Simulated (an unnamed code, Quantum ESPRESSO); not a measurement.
# honeycomb SnS, 2 layers, AB' stacking: response to a perpendicular field, part 6 of 6

How does honeycomb SnS, 2 layers, AB' stacking respond to a gate-like field without added charge?

Quantum ESPRESSO 7.5; plane-wave DFT, PBE, GBRV ultrasoft pseudopotentials; geometry and cross-check by the unnamed code with PAW datasets.

So far. Step 14 (Valence density): The density integrates to 40.000 electrons, as the 40 of the input ask. Step 19 (Cross-check with the unnamed code: field 0.1 V/Å): At 0.1 V/Å the unnamed code's dipole is 0.1895 e Å against 0.1885 from pw.x.

## Step 22: Ground state, with conv_thr = 1e-10

How much does a setting matter? One run is repeated with a change.

Level of this step: plane-wave DFT, PBE, GBRV ultrasoft pseudopotentials (Quantum ESPRESSO 7.5).

The input, f1.w0.in:

```
&control
  prefix = 'f1.w0'
  outdir = './out'
  pseudo_dir = './pseudo'
  calculation = 'scf'
  tprnfor = .true.
  tefield = .true.
  dipfield = .true.
/
&system
  ibrav = 0
  nat = 4
  ntyp = 2
  ecutwfc = 40
  ecutrho = 200
  occupations = 'smearing'
  smearing = 'fd'
  degauss = 0.004
  edir = 3
  emaxpos = 0.97
  eopreg = 0.04
  eamp = 0.00194469
/
&electrons
  conv_thr = 1e-10
  mixing_beta = 0.4
  electron_maxstep = 120
  mixing_mode = 'plain'
/
ATOMIC_SPECIES
  S   32.0600  s_pbe_v1.4.uspp.F.UPF
  Sn  118.7100  sn_pbe_v1.4.uspp.F.UPF
CELL_PARAMETERS angstrom
  3.73292319772542 0.00000000000000 -0.00000000000000
  -1.86646159886271 3.23280631960645 -0.00000000000000
  -0.00000000000000 -0.00000000000000 23.22000000000000
ATOMIC_POSITIONS crystal
  S   0.666666666667 0.333333333333 0.372253343987
  Sn  0.333333333333 0.666666666667 0.435110463538
  S   0.666666666667 0.333333333333 0.564579380667
  Sn  -0.000000000000 -0.000000000000 0.628056811809
K_POINTS automatic
  12 12 1 0 0 0
```

Launch:

```
> OMP_NUM_THREADS=1 mpirun -n 4 pw.x -nk 4 -in f1.w0.in > f1.w0.out
```

Output:

```text
[banner, memory and clock lines left out]
Program PWSCF v.7.5 starts
[citation notice left out]

[...]
bravais-lattice index     =            0
     lattice parameter (alat)  =       7.0542  a.u.
     unit-cell volume          =    1890.9827 (a.u.)^3
     number of atoms/cell      =            4
     number of atomic types    =            2
     number of electrons       =        40.00
     number of Kohn-Sham states=           24
     kinetic-energy cutoff     =      40.0000  Ry
     charge density cutoff     =     200.0000  Ry
     scf convergence threshold =      1.0E-10
     mixing beta               =       0.4000
     number of iterations used =            8  plain     mixing
     Exchange-correlation=  SLA  PW   PBX  PBC
                           (   1   4   3   4   0   0   0)

[...]
PseudoPot. # 1 for S  read from file:
     ./pseudo/s_pbe_v1.4.uspp.F.UPF
     Pseudo is Ultrasoft + core correction, Zval =  6.0
     Generated by new atomic code, or converted to UPF format
     Using radial grid of  907 points,  6 beta functions with:
                l(1) =   0
                l(2) =   0
                l(3) =   1
                l(4) =   1
                l(5) =   2
                l(6) =   2
     Q(r) pseudized with  8 coefficients,  rinner =    1.300   1.300   1.300
                                                       1.300   1.300

     PseudoPot. # 2 for Sn read from file:
     ./pseudo/sn_pbe_v1.4.uspp.F.UPF
     Pseudo is Ultrasoft + core correction, Zval = 14.0
     Generated by new atomic code, or converted to UPF format
     Using radial grid of  891 points,  6 beta functions with:
                l(1) =   0
                l(2) =   0
                l(3) =   1
                l(4) =   1
                l(5) =   2
                l(6) =   2
     Q(r) pseudized with  8 coefficients,  rinner =    1.350   1.350   1.350
                                                       1.350   1.350

     atomic species   valence    mass     pseudopotential
     S                 6.00    32.06000     S ( 1.00)
     Sn               14.00   118.71000     Sn( 1.00)

     No symmetry found

[...]
number of k points=    74  Fermi-Dirac smearing, width (Ry)=  0.0040
[...]
Dense  grid:    90185 G-vectors     FFT dimensions: (  32,  32, 200)

     Smooth grid:    64599 G-vectors     FFT dimensions: (  30,  30, 180)

     Initial potential from superposition of free atoms

     starting charge      37.9998, renormalised to      40.0000

     negative rho (up, down):  2.770E-04 0.000E+00

     Adding external electric field

     Computed dipole along edir(3) :
        Dipole                1.7505 Ry au,          4.4494 Debye
        Dipole field          0.0116 Ry au,

        E field amplitude [Ha a.u.]:  1.9447E-03
        Potential amp.       -0.8162 Ry
        Total length         42.1243 bohr

     Starting wfcs are   26 randomized atomic wfcs

     Self-consistent Calculation

     iteration #  1     ecut=    40.00 Ry     beta= 0.40
     Davidson diagonalization with overlap
     ethr =  1.00E-02,  avg # of iterations =  7.6

     negative rho (up, down):  4.694E-06 0.000E+00

     Adding external electric field

     Computed dipole along edir(3) :
        Dipole              -21.7706 Ry au,        -55.3355 Debye
        Dipole field         -0.1447 Ry au,

        E field amplitude [Ha a.u.]:  1.9447E-03
        Potential amp.       12.3525 Ry
        Total length         42.1243 bohr

     total energy              =    -331.72480768 Ry
     estimated scf accuracy    <      58.09944712 Ry

     iteration #  2     ecut=    40.00 Ry     beta= 0.40
[...]
c_bands:  1 eigenvalues not converged
     c_bands:  2 eigenvalues not converged
     c_bands:  1 eigenvalues not converged
     c_bands:  2 eigenvalues not converged
     c_bands:  1 eigenvalues not converged
[...]
Dipole               -2.7181 Ry au,         -6.9088 Debye
[...]
E field amplitude [Ha a.u.]:  1.9447E-03
[...]
total energy              =    -335.11890656 Ry
     estimated scf accuracy    <    1878.05990007 Ry

     iteration #  3     ecut=    40.00 Ry     beta= 0.40
[...]
Dipole               -2.9158 Ry au,         -7.4113 Debye
[...]
E field amplitude [Ha a.u.]:  1.9447E-03
[...]
total energy              =    -362.87595782 Ry
     estimated scf accuracy    <     147.60645330 Ry

     iteration #  4     ecut=    40.00 Ry     beta= 0.40
[...]
Dipole               -1.9701 Ry au,         -5.0075 Debye
[...]
E field amplitude [Ha a.u.]:  1.9447E-03
[...]
total energy              =    -366.92799204 Ry
     estimated scf accuracy    <      14.45943814 Ry

     iteration #  5     ecut=    40.00 Ry     beta= 0.40
[...]
Dipole               -1.0615 Ry au,         -2.6981 Debye
[...]
E field amplitude [Ha a.u.]:  1.9447E-03
[...]
total energy              =    -366.40498144 Ry
     estimated scf accuracy    <       7.07045168 Ry

     iteration #  6     ecut=    40.00 Ry     beta= 0.40
[...]
Dipole               -0.7946 Ry au,         -2.0197 Debye
[...]
E field amplitude [Ha a.u.]:  1.9447E-03
[...]
total energy              =    -366.83946596 Ry
     estimated scf accuracy    <       0.35502250 Ry

[...]
iteration # 21     ecut=    40.00 Ry     beta= 0.40
[...]
negative rho (up, down):  5.231E-05 0.000E+00

[...]
Dipole                0.3562 Ry au,          0.9053 Debye
[...]
E field amplitude [Ha a.u.]:  1.9447E-03
[...]
total energy              =    -366.76892421 Ry
     estimated scf accuracy    <       0.00000002 Ry

     iteration # 22     ecut=    40.00 Ry     beta= 0.40
[...]
negative rho (up, down):  5.306E-05 0.000E+00

[...]
Dipole                0.3562 Ry au,          0.9054 Debye
[...]
E field amplitude [Ha a.u.]:  1.9447E-03
[...]
total energy              =    -366.76892421 Ry
     estimated scf accuracy    <          2.6E-09 Ry

     iteration # 23     ecut=    40.00 Ry     beta= 0.40
[...]
negative rho (up, down):  5.323E-05 0.000E+00

[...]
Dipole                0.3562 Ry au,          0.9055 Debye
[...]
E field amplitude [Ha a.u.]:  1.9447E-03
[...]
total energy              =    -366.76892421 Ry
     estimated scf accuracy    <          2.5E-10 Ry

     iteration # 24     ecut=    40.00 Ry     beta= 0.40
[...]
negative rho (up, down):  5.318E-05 0.000E+00

[...]
Dipole                0.3563 Ry au,          0.9055 Debye
[...]
E field amplitude [Ha a.u.]:  1.9447E-03
[...]
End of self-consistent calculation

          k = 0.0000 0.0000 0.0000 (  8027 PWs)   bands (ev):

   -22.1970 -22.1970 -22.1005 -22.0965 -22.0965 -21.3337 -21.3337 -21.2399
   -21.2349 -21.2349 -14.5538 -13.6291  -7.7435  -6.4895  -2.5416  -2.4108
    -2.4108  -1.4919  -1.4919  -0.7732   0.9275   2.3943   3.5698   3.5699

          k = 0.0000 0.0962 0.0000 (  8017 PWs)   bands (ev):

   -22.1984 -22.1931 -22.1004 -22.0970 -22.0969 -21.3351 -21.3298 -21.2393
   -21.2358 -21.2354 -14.4888 -13.5638  -7.6974  -6.4746  -2.9081  -2.4981
    -2.3999  -1.9254  -1.5794  -0.6652   1.2437   2.5975   3.2888   3.6303

[...]
the Fermi energy is    -0.1681 ev

!    total energy              =    -366.76892421 Ry
     estimated scf accuracy    <          2.1E-11 Ry
     smearing contrib. (-TS)   =      -0.00000559 Ry
     internal energy E=F+TS    =    -366.76891862 Ry

     The total energy is F=E-TS. E is the sum of the following terms:
     one-electron contribution =   -1565.12662584 Ry
     hartree contribution      =     794.86404741 Ry
     xc contribution           =    -102.78690078 Ry
     ewald contribution        =     506.28110278 Ry
     electric field correction =      -0.00054219 Ry

     convergence has been achieved in  24 iterations

     negative rho (up, down):  5.318E-05 0.000E+00

     Forces acting on atoms (cartesian axes, Ry/au):

     atom    1 type  1   force =    -0.00000001    0.00000001   -0.00368815
     atom    2 type  2   force =    -0.00000022   -0.00000020   -0.00129370
     atom    3 type  1   force =    -0.00000008   -0.00000002    0.00125674
     atom    4 type  2   force =     0.00000032    0.00000021    0.00372511

     Total force =     0.005544     Total SCF correction =     0.000028

[...]
```

Beside the run it was changed from:

| quantity | this run | unchanged run | difference |
| --- | --- | --- | --- |
| dipole along the normal (e·Å) | 0.1885 | 0.1885 | 4.2e-5 |
| free energy (eV) | -4990.145 | -4990.145 | 0 |
| SCF iterations | 24 | 12 |  |

The free energy moves by +0 meV an atom.

This run starts from superposed atoms, the unchanged one from a saved density, so their iteration counts don't compare.

The physical values in this table stay within 0.05 %.

## Step 23: Ground state, with eamp = 0.2

Another try, with an input changed as a hurried user might.

The input, f1.bad.in:

```
&control
  prefix = 'f1.bad'
  outdir = './out'
  pseudo_dir = './pseudo'
  calculation = 'scf'
  tprnfor = .true.
  tefield = .true.
  dipfield = .true.
/
&system
  ibrav = 0
  nat = 4
  ntyp = 2
  ecutwfc = 40
  ecutrho = 200
  occupations = 'smearing'
  smearing = 'fd'
  degauss = 0.004
  edir = 3
  emaxpos = 0.97
  eopreg = 0.04
  eamp = 0.2
/
&electrons
  conv_thr = 1e-09
  mixing_beta = 0.4
  electron_maxstep = 60
  mixing_mode = 'plain'
/
ATOMIC_SPECIES
  S   32.0600  s_pbe_v1.4.uspp.F.UPF
  Sn  118.7100  sn_pbe_v1.4.uspp.F.UPF
CELL_PARAMETERS angstrom
  3.73292319772542 0.00000000000000 -0.00000000000000
  -1.86646159886271 3.23280631960645 -0.00000000000000
  -0.00000000000000 -0.00000000000000 23.22000000000000
ATOMIC_POSITIONS crystal
  S   0.666666666667 0.333333333333 0.372253343987
  Sn  0.333333333333 0.666666666667 0.435110463538
  S   0.666666666667 0.333333333333 0.564579380667
  Sn  -0.000000000000 -0.000000000000 0.628056811809
K_POINTS automatic
  12 12 1 0 0 0
```

Launch:

```
> OMP_NUM_THREADS=1 mpirun -n 4 pw.x -nk 4 -in f1.bad.in > f1.bad.out
```

Output:

```text
[banner, memory and clock lines left out]
Program PWSCF v.7.5 starts

          URL

     Presently no symmetry can be used with electric field

     G-vector sticks info

     bravais-lattice index     =            0
     lattice parameter (alat)  =       7.0542  a.u.
     unit-cell volume          =    1890.9827 (a.u.)^3
     number of atoms/cell      =            4
     number of atomic types    =            2
     number of electrons       =        40.00
     number of Kohn-Sham states=           24
     kinetic-energy cutoff     =      40.0000  Ry
     charge density cutoff     =     200.0000  Ry
     scf convergence threshold =      1.0E-09
     mixing beta               =       0.4000
     number of iterations used =            8  plain     mixing
     Exchange-correlation=  SLA  PW   PBX  PBC
                           (   1   4   3   4   0   0   0)

     celldm(1)=   7.054202  celldm(2)=   0.000000  celldm(3)=   0.000000
     celldm(4)=   0.000000  celldm(5)=   0.000000  celldm(6)=   0.000000

     crystal axes: (cart. coord. in units of alat)
               a(1) = (   1.000000   0.000000  -0.000000 )
               a(2) = (  -0.500000   0.866025  -0.000000 )
               a(3) = (  -0.000000  -0.000000   6.220326 )

     reciprocal axes: (cart. coord. in units 2 pi/alat)
               b(1) = (  1.000000  0.577350  0.000000 )
               b(2) = (  0.000000  1.154701  0.000000 )
               b(3) = (  0.000000  0.000000  0.160763 )

     PseudoPot. # 1 for S  read from file:
     ./pseudo/s_pbe_v1.4.uspp.F.UPF
     Pseudo is Ultrasoft + core correction, Zval =  6.0
     Generated by new atomic code, or converted to UPF format
     Using radial grid of  907 points,  6 beta functions with:
                l(1) =   0
                l(2) =   0
                l(3) =   1
                l(4) =   1
                l(5) =   2
                l(6) =   2
     Q(r) pseudized with  8 coefficients,  rinner =    1.300   1.300   1.300
                                                       1.300   1.300

     PseudoPot. # 2 for Sn read from file:
     ./pseudo/sn_pbe_v1.4.uspp.F.UPF
     Pseudo is Ultrasoft + core correction, Zval = 14.0
     Generated by new atomic code, or converted to UPF format
     Using radial grid of  891 points,  6 beta functions with:
                l(1) =   0
                l(2) =   0
                l(3) =   1
                l(4) =   1
                l(5) =   2
                l(6) =   2
     Q(r) pseudized with  8 coefficients,  rinner =    1.350   1.350   1.350
                                                       1.350   1.350

     atomic species   valence    mass     pseudopotential
     S                 6.00    32.06000     S ( 1.00)
     Sn               14.00   118.71000     Sn( 1.00)

     No symmetry found

   Cartesian axes

[...]
total energy              =    -394.80450158 Ry
     estimated scf accuracy    <      36.83477778 Ry

     iteration # 56     ecut=    40.00 Ry     beta= 0.40
     Davidson diagonalization with overlap
     ethr =  1.00E-02,  avg # of iterations =  1.1

     negative rho (up, down):  5.888E-04 0.000E+00

     Adding external electric field

     Computed dipole along edir(3) :
        Dipole               42.8831 Ry au,        108.9980 Debye
        Dipole field          0.2850 Ry au,

        E field amplitude [Ha a.u.]:  2.0000E-01
        Potential amp.       -7.1591 Ry
        Total length         42.1243 bohr

     total energy              =    -392.66530953 Ry
     estimated scf accuracy    <      37.73967312 Ry

     iteration # 57     ecut=    40.00 Ry     beta= 0.40
     Davidson diagonalization with overlap
     ethr =  1.00E-02,  avg # of iterations =  1.0

     negative rho (up, down):  4.019E-03 0.000E+00

     Adding external electric field

     Computed dipole along edir(3) :
        Dipole               41.8367 Ry au,        106.3383 Debye
        Dipole field          0.2780 Ry au,

        E field amplitude [Ha a.u.]:  2.0000E-01
        Potential amp.       -6.5733 Ry
        Total length         42.1243 bohr

     total energy              =    -391.15961594 Ry
     estimated scf accuracy    <      34.64111755 Ry

     iteration # 58     ecut=    40.00 Ry     beta= 0.40
     Davidson diagonalization with overlap
     ethr =  1.00E-02,  avg # of iterations =  1.1

     negative rho (up, down):  5.034E-04 0.000E+00

     Adding external electric field

     Computed dipole along edir(3) :
        Dipole               39.3228 Ry au,         99.9485 Debye
        Dipole field          0.2613 Ry au,

        E field amplitude [Ha a.u.]:  2.0000E-01
        Potential amp.       -5.1658 Ry
        Total length         42.1243 bohr

     total energy              =    -387.77282159 Ry
     estimated scf accuracy    <      32.06426638 Ry

     iteration # 59     ecut=    40.00 Ry     beta= 0.40
     Davidson diagonalization with overlap
     ethr =  1.00E-02,  avg # of iterations =  1.0

     negative rho (up, down):  3.407E-04 0.000E+00

     Adding external electric field

     Computed dipole along edir(3) :
        Dipole               37.9402 Ry au,         96.4343 Debye
        Dipole field          0.2521 Ry au,

        E field amplitude [Ha a.u.]:  2.0000E-01
        Potential amp.       -4.3917 Ry
        Total length         42.1243 bohr

     total energy              =    -386.02029421 Ry
     estimated scf accuracy    <      27.26243973 Ry

     iteration # 60     ecut=    40.00 Ry     beta= 0.40
     Davidson diagonalization with overlap
     ethr =  1.00E-02,  avg # of iterations =  1.0

     negative rho (up, down):  3.088E-02 0.000E+00

     Adding external electric field

     Computed dipole along edir(3) :
        Dipole                8.5378 Ry au,         21.7011 Debye
        Dipole field          0.0567 Ry au,

        E field amplitude [Ha a.u.]:  2.0000E-01
        Potential amp.       12.0696 Ry
        Total length         42.1243 bohr

     total energy              =    -367.12682907 Ry
     estimated scf accuracy    <      24.61122479 Ry

     End of self-consistent calculation

     convergence NOT achieved after  60 iterations: stopping

     XML data file, charge density

```

The run ended without convergence. The estimated SCF accuracy went from 7.23e+03 Ry in the first cycle kept to 8.73 Ry at best and 24.6 Ry in the last. The change made on purpose: a field typed in V/A where atomic units are read.

More iterations help only where the error still falls; otherwise the mixing, the start or the set-up has to change.

## Step 24: Worked from the printed numbers

α = Δp/E = (0.18848 − (0.13485)) e Å / 0.1 V/Å = 0.5363 e Å²/V; times e/(4πε₀) = 14.40 V Å this is 7.723 Å³. With A = 12.068 Å², 4πα/A = 8.042 Å.

## Step 25: Outcome

| Quantity | Value |
| --- | --- |
| polarisability along the normal, a cell | 7.73 Å³ |
| sheet polarisability 4πα/A | 8.04 Å |
| dipole without a field | 0.135 e·Å |
| Kohn-Sham ionisation potential, upper face | 4.23 eV |
| gap along the path at 0 V/Å | 0.77 eV |
| gap along the path at 0.2 V/Å | 0.84 eV |
| gap along the path at -0.2 V/Å | 0.69 eV |

The sheet answers a field with a polarisability of 7.73 Å³ a cell, or 4πα/A = 8.04 Å (PBE, GBRV ultrasoft). In pw.x the dipole follows the field linearly over the range tried. A perfect conductor 8.04 Å thick would screen alike; the outer atoms lie 5.94 Å apart. At 0.1 V/Å the sheet takes 0.804 eV off the potential drop. At 0.2 V/Å the gap along the path goes from 0.77 to 0.84 eV. Quantum ESPRESSO and the unnamed code give 7.725 and 7.745 Å³ for the polarisability (pw.x from 0 and 0.1 V/Å, the unnamed code from ±0.1 V/Å), which agree. The ions stay at their zero-field places, so this is the electrons' response alone. Semilocal gaps are too small, and in strong fields empty levels can belong to the vacuum. Spin-orbit coupling is left out; depending on the atoms that carry the levels of interest, it can split and shift them by tens to hundreds of meV.

[Logs are printed without paths, hosts, clocks, repeated set-up lines and the standing remarks that a program may print on its own settings, such as how far it seeks lower states.]

[Hosts, paths, dates, database ids (printed as entryN), source tags and the programs' standing remarks are cut or masked in the printed files.]

[Maps of the electrostatic potential energy from the unnamed code leave out the sawtooth potential of an applied field or a dipole correction, so their vacuum need not be flat; planar profiles and work functions include it.]
